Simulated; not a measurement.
The compound is Te2Rh (1T sheet).

The cell holds 3 atoms: 1 Rh and 2 Te. Its edges and angles: a = 3.748 Å, b = 3.748 Å, c = 30.489 Å, α = 90.0°, β = 90.0°, γ = 120.0°. Vacuum lies along c.

```xyz
3
Lattice="2.6503 0.0000 -2.6503 -2.6503 2.6503 0.0000 17.6026 17.6026 17.6026" Properties=species:S:1:pos:R:3
Rh    5.5842    5.5842    5.5842
Te    5.5422    8.1925    5.5422
Te    5.6262    5.6262    2.9759
```

The structure was relaxed with LDA. The structure was generated from a model, not taken from a measurement. The runs that relaxed it are not among those shown. The program's search for lower electronic states was switched off, so nothing shows that the state found is the lowest. Spin-orbit coupling is left out unless a run names it. PAW set soft_2, made with PBE.

A constrained-RPA run (non-magnetic LDA; Rh d + anion p, bands v9 to c2, 6×6×1 mesh, medium accuracy) builds 11 functions on bands 9.0 eV wide, with 17.0 electrons in the window. The bare on-site interaction is 15.9 eV and the bare J 0.59 eV.

Q: What U and J survive the screening?

On the Rh d shell, U = 6.33 eV (40 % of the bare value), U′ = 5.42 eV, J = 0.45 eV.

The parent state is non-magnetic and the interaction static (zero frequency); U depends on the window and the orbitals, so it belongs to this model alone. A window that holds the anion p bands defines a model with explicit ligands; its U belongs to that model and is not the U of DFT+U.

The run (SCF and constrained RPA, LDA, Te2Rh, 3 atoms, k-mesh 6×6×1, cutoff 420 eV, screening k-mesh 6×6×1) took 23 min on 4 threads of Arm Neoverse V2, shared host.

[Paths, hosts, dates, memory and timing lines, banners, echoed tables and standing remarks are left out of the program output.]

[Logs are printed without paths, hosts, clocks, repeated set-up lines and the standing remarks that a program may print on its own settings, such as how far it seeks lower states.]

[Runs of the session that timed out or met a known fault of the program may be left out.]

[Hosts, paths, dates, database ids (printed as entryN), source tags and the programs' standing remarks are cut or masked in the printed files.]
